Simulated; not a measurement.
# Cu(111) / 1 layer Ru(0001) / Cu(111): resistance against film thickness, part 3 of 3

Wanted: interface resistance and thickness dependence for Cu(111) / 1 layer Ru(0001) / Cu(111).

unnamed code; plane-wave DFT, PBE, PAW files; ballistic transport by layer matching (Landauer), zero bias; PAW set soft_1 (the session's first sound run).

So far. Step 5 (With 7 layers, k-mesh 17×17×1, film layers 7): The conductance of the junction is 6.5e14 S/m², 0.67 % over the 6.5e14 S/m² of the last finished run, within the error estimates, leads' steps apart, of 5.6 and 5 %.

### Step 6. With 9 layers, k-mesh 17×17×1, film layers 9

The stack now holds 9 film layers; the k-mesh follows the cell, and the energies span -0.27 to 0.27 eV.

System of this step: Cu(111) / 9 layers Ru(0001) / Cu(111). The cell holds 17 atoms: 8 Cu and 9 Ru. Cell: a = 2.556 Å, b = 2.556 Å, c = 38.287 Å, α = 90.0°, β = 90.0°, γ = 120.0°. It derives from Cu and Ru. Regions: lead, 8 atoms (8 Cu); films, 9 atoms (9 Ru). The structure is stacked along c, and the current runs across the ab planes.

File input.yaml:

```yaml
crystal:
  lattice:
    - [2.5561627297, 0.0, 0.0]
    - [-1.2780813649, 2.2137018601, 0.0]
    - [0.0, 0.0, 38.2873209556]
  atoms:
    - { symbol: Cu, position: [0.0, 0.0, 0.0272557348] }
    - { symbol: Cu, position: [0.3333333333, 0.6666666667, 0.0817672043] }
    - { symbol: Cu, position: [0.6666666667, 0.3333333333, 0.1362786738] }
    - { symbol: Cu, position: [0.0, 0.0, 0.1907901433] }
    - { symbol: Ru, position: [0.3333333333, 0.6666666667, 0.2493741138] }
    - { symbol: Ru, position: [0.6666666667, 0.3333333333, 0.3120305854] }
    - { symbol: Ru, position: [0.3333333333, 0.6666666667, 0.3746870569] }
    - { symbol: Ru, position: [0.6666666667, 0.3333333333, 0.4373435285] }
    - { symbol: Ru, position: [0.3333333333, 0.6666666667, 0.5] }
    - { symbol: Ru, position: [0.6666666667, 0.3333333333, 0.5626564715] }
    - { symbol: Ru, position: [0.3333333333, 0.6666666667, 0.6253129431] }
    - { symbol: Ru, position: [0.6666666667, 0.3333333333, 0.6879694146] }
    - { symbol: Ru, position: [0.3333333333, 0.6666666667, 0.7506258862] }
    - { symbol: Cu, position: [0.6666666667, 0.3333333333, 0.8092098567] }
    - { symbol: Cu, position: [0.0, 0.0, 0.8637213262] }
    - { symbol: Cu, position: [0.3333333333, 0.6666666667, 0.9182327957] }
    - { symbol: Cu, position: [0.6666666667, 0.3333333333, 0.9727442652] }
kpoints:
  mp_grid: { grid: [17, 17, 1] }
hamiltonian:
  xc: pbe
  pseudopotentials: { kind: paw, paw: { folder: soft_1 } }
scf:
  occupations: { method: fermi_dirac, width: 0.1 }
output:
  transmission:
    leads: [[0, 1]]
    kmesh: [32, 32]
    e_range: [-0.27, 0.27]
    de: 0.036
  write_potential: true
  write_density: true
  volumetric_format: npy
```

Run with:

```console
$ dft run input.yaml --threads 4 --pin off --max-ram 8192MiB --backend cpu --events-out ev --progress --plain --runs-dir out
```

Numbers of over 12 decimals in the logs are rounded to 6 here.

What it wrote:

```text
[...]
Crystal: 17 atoms, lattice volume = 216.652 Å³
Basis set: ecut = 420 eV, 4321 PW (Γ)
Bands: 178, of which v1, the nominal top of the filled ones, is band 148 counted from 1 (147 counted from 0)
Symmetry: 6 space group operations
[...]
k-points: 33 of 289 (time reversal used)
[...]
--- Transmission ---
  basis      : 55 plane waves across, 71 finite elements along
  points     : 102, standing for a mesh of 32 x 32
[...]
filled         : 23.3 meV over the level at which it is neutral
    channels       : 7.880859e-1 a spin
[...]
slowest decay  : 0.0546 /Å at (0.0938, 0.0000)
  junction   : crystal 0 to crystal 0, 0.70 to 36.90 Å
    transmission   : 4.639785e-1 a spin
[...]
resistance     : 6.6175e-4 Ω µm² beyond half of each lead's own
[key lines of the parts left out:]
SCF converged after 17 iterations
Free energy (F): -105906.410468 eV
Fermi energy:    20.306311 eV
```

Run time: 2.4 min. Hardware: 4 threads of Intel Xeon Platinum 8259CL at 2.50GHz (Skylake/Cascade Lake), shared host; peak memory 1.7 GiB; 9 min of CPU time.

This step gave:

* free energy: -105906.4105 eV
* energy at zero smearing: -105906.1902 eV
* Fermi energy: 20.31 eV
* step of the lead's potential: 5.3 meV
* conductance of the junction: 6.30e14 S/m²
* junction conductance per cell: 0.4603 G₀
* estimated errors of the junction's conductance: 0.1, 0, 6, 6, 0.2 % (energy step, band edges, k-mesh, leads' steps, distance from neutral)
* area resistance that the stack adds (contact term taken off, spin by spin): 0.6618 fΩ m²

Per spin. Table of transmission, zone mean by energy, zero at the Fermi level:

| energy (eV) | transmission, zone mean |
| --- | --- |
| -0.270 | 0.454 |
| -0.234 | 0.484 |
| -0.198 | 0.477 |
| -0.162 | 0.478 |
| -0.126 | 0.464 |
| -0.090 | 0.484 |
| -0.054 | 0.462 |
| -0.018 | 0.451 |
| 0.018 | 0.464 |
| 0.054 | 0.475 |
| 0.090 | 0.470 |
| 0.126 | 0.485 |
| 0.162 | 0.488 |
| 0.198 | 0.520 |
| 0.234 | 0.542 |
| 0.270 | 0.576 |

The conductance of the junction is 6.3e14 S/m², 3.5 % under the 6.5e14 S/m² of the last finished run, within the error estimates, leads' steps apart, of 5 and 6 %.

### Step 7. The ladder

Times are for 4 threads of Intel Xeon Platinum 8259CL at 2.50GHz (Skylake/Cascade Lake), shared host. Results by setting:

| no. | film layers | area resistance that the stack adds (contact term taken off, spin by spin) (fΩ m²) | conductance of the junction (S/m²) | time | memory (GiB) |
| --- | --- | --- | --- | --- | --- |
| 1 | 1 | 0.3346 | 7.94e14 | 2 min | 0.94 |
| 2 | 3 | 0.3694 | 7.73e14 | 97 s | 1.2 |
| 3 | 5 | 0.6170 | 6.49e14 | 91 s | 1.1 |
| 4 | 7 | 0.6069 | 6.53e14 | 2 min | 1.4 |
| 5 | 9 | 0.6618 | 6.30e14 | 2.4 min | 1.7 |

### Step 8. With 3 layers

The run is repeated with changed settings as a check of sensitivity.

This step: plane-wave DFT, PBE, PAW files; ballistic transport by layer matching (Landauer), zero bias; changed: output.transmission.e_range = [-0.1, 0.1], output.transmission.de = 0.035; PAW set soft_1.

System of this step: Cu(111) / 3 layers Ru(0001) / Cu(111). The cell holds 11 atoms: 8 Cu and 3 Ru. Cell: a = 2.556 Å, b = 2.556 Å, c = 23.894 Å, α = 90.0°, β = 90.0°, γ = 120.0°. It derives from Cu and Ru. Regions: lead, 8 atoms (8 Cu); films, 3 atoms (3 Ru). The structure is stacked along c, and the current runs across the ab planes.

File input.yaml:

```yaml
crystal:
  lattice:
    - [2.5561627297, 0.0, 0.0]
    - [-1.2780813649, 2.2137018601, 0.0]
    - [0.0, 0.0, 23.8936303404]
  atoms:
    - { symbol: Cu, position: [0.0, 0.0, 0.0436747807] }
    - { symbol: Cu, position: [0.3333333333, 0.6666666667, 0.131024342] }
    - { symbol: Cu, position: [0.6666666667, 0.3333333333, 0.2183739034] }
    - { symbol: Cu, position: [0.0, 0.0, 0.3057234647] }
    - { symbol: Ru, position: [0.3333333333, 0.6666666667, 0.3995988302] }
    - { symbol: Ru, position: [0.6666666667, 0.3333333333, 0.5] }
    - { symbol: Ru, position: [0.3333333333, 0.6666666667, 0.6004011698] }
    - { symbol: Cu, position: [0.6666666667, 0.3333333333, 0.6942765353] }
    - { symbol: Cu, position: [0.0, 0.0, 0.7816260966] }
    - { symbol: Cu, position: [0.3333333333, 0.6666666667, 0.868975658] }
    - { symbol: Cu, position: [0.6666666667, 0.3333333333, 0.9563252193] }
kpoints:
  mp_grid: { grid: [17, 17, 2] }
hamiltonian:
  xc: pbe
  pseudopotentials: { kind: paw, paw: { folder: soft_1 } }
scf:
  occupations: { method: fermi_dirac, width: 0.1 }
output:
  transmission: { leads: [[0, 1]], kmesh: [32, 32], e_range: [-0.1, 0.1], de: 0.035 }
  write_potential: true
  write_density: true
  volumetric_format: npy
```

What it wrote:

```text
[...]
Crystal: 11 atoms, lattice volume = 135.204 Å³
Basis set: ecut = 420 eV, 2689 PW (Γ)
Bands: 120, of which v1, the nominal top of the filled ones, is band 100 counted from 1 (99 counted from 0)
Symmetry: 6 space group operations
[...]
k-points: 66 of 578 (time reversal used)
[...]
SCF iter   1: F=—  HF=-70644.045111 eV  |F-HF|=—  |Δ(HF+E_count)|=         —  Δρ=1.91e-1  dr2=4.98e1  ethr=3.10e-3  ⟨swp⟩=4.2  Hψ=23252  notcnv=0  defer=136
[...]
SCF iter  15: F=-70636.265335 eV  HF=-70636.265335 eV  |F-HF|=5.48e-8  |Δ(HF+E_count)|=   8.45e-9  Δρ=3.85e-6  dr2=4.71e-8  ethr=5.00e-11  ⟨swp⟩=8.0  Hψ=22465  notcnv=0
SCF 1 converged in 15 iterations: F = -70636.265335 eV  dr2 = 4.71e-8
[...]
transmission: 411 of 4080 steps passed
transmission: 819 of 4080 steps passed
[...]
transmission: 4080 of 4080 steps passed
SCF converged after 15 iterations
Free energy (F): -70636.265335 eV
[...]
Internal energy: -70636.048743 eV  (E = F + TS)
E sigma→0 (E₀):  -70636.157039 eV
Entropy (-TS):   -0.216591 eV (-19.690 meV/atom)
Fermi energy:    18.457621 eV
[...]
--- Band table (eV; the first three rows and the last of 66) ---
  k-point 0: bands = [... 96 lower, 16.5866, 16.5866, 16.7164, 16.7164, 16.7946, 16.7946, 17.1623, 17.4033, ... 16 higher]
  k-point 1: bands = [... 96 lower, 16.5589, 16.5973, 16.5973, 16.7133, 16.7133, 16.7953, 16.7953, 17.6256, ... 16 higher]
  k-point 2: bands = [... 96 lower, 16.5176, 16.6127, 16.6739, 16.7253, 16.7848, 16.7993, 17.3601, 17.6706, ... 16 higher]
  k-point 65: bands = [... 96 lower, 18.5998, 19.0230, 19.3625, 21.1738, 21.1814, 21.3169, 21.5361, 21.8911, ... 16 higher]
--- Transmission ---
  basis      : 55 plane waves across, 40 finite elements along
  points     : 102, standing for a mesh of 32 x 32
[...]
channels       : 7.880859e-1 a spin
    conductance    : none, the energies end too early or step too widely for 300 K: set another output.transmission.e_range or a lower de, or, where they end at an eighth of basis.ecutwfc, a higher one
    slowest decay  : 0.0475 /Å at (0.0938, 0.0000)
  junction   : crystal 0 to crystal 0, 0.70 to 22.50 Å
    transmission   : 5.676236e-1 a spin
[...]
```

Run time: 77 s. Hardware: 4 threads; peak memory 1.2 GiB.

This step gave:

```yaml
free_energy: -70636.2653 eV
energy_at_zero_smearing: -70636.1570 eV
fermi_energy: 18.46 eV
step_of_the_lead_s_potential: 6.3 meV
```

Per spin. Transmission, zone mean against energy, zero at the Fermi level:

| energy (eV) | transmission, zone mean |
| --- | --- |
| -0.1000 | 0.525 |
| -0.0650 | 0.545 |
| -0.0300 | 0.573 |
| 0.0050 | 0.568 |
| 0.0400 | 0.566 |
| 0.0750 | 0.566 |

With these settings the solved energies don't cover or resolve the Fermi function, so the program prints no conductance.

### Step 9. What came out

* area resistance, 1 layer: 0.335 fΩ m²
* area resistance, 3 layers: 0.369 fΩ m²
* area resistance, 5 layers: 0.617 fΩ m²
* area resistance, 7 layers: 0.607 fΩ m²
* area resistance, 9 layers: 0.662 fΩ m²

**Reading.** The stack adds 0.33 fΩ m² with 1 layer and 0.66 fΩ m² with 9. From 3 to 9 layers it grows by 79 %; nothing scatters inside a perfect film, so this is no ohmic growth, and the error estimates, with the leads' steps, cover part of it. Atoms sit on ideal sites and aren't relaxed. Ru(0001) is compressed by 5.5 % in plane to fit Cu(111).

[Logs are printed without paths, hosts, clocks, repeated set-up lines and the standing remarks that a program may print on its own settings, such as how far it seeks lower states.]

[Hosts, paths, dates, database ids (printed as entryN), source tags and the programs' standing remarks are cut or masked in the printed files.]
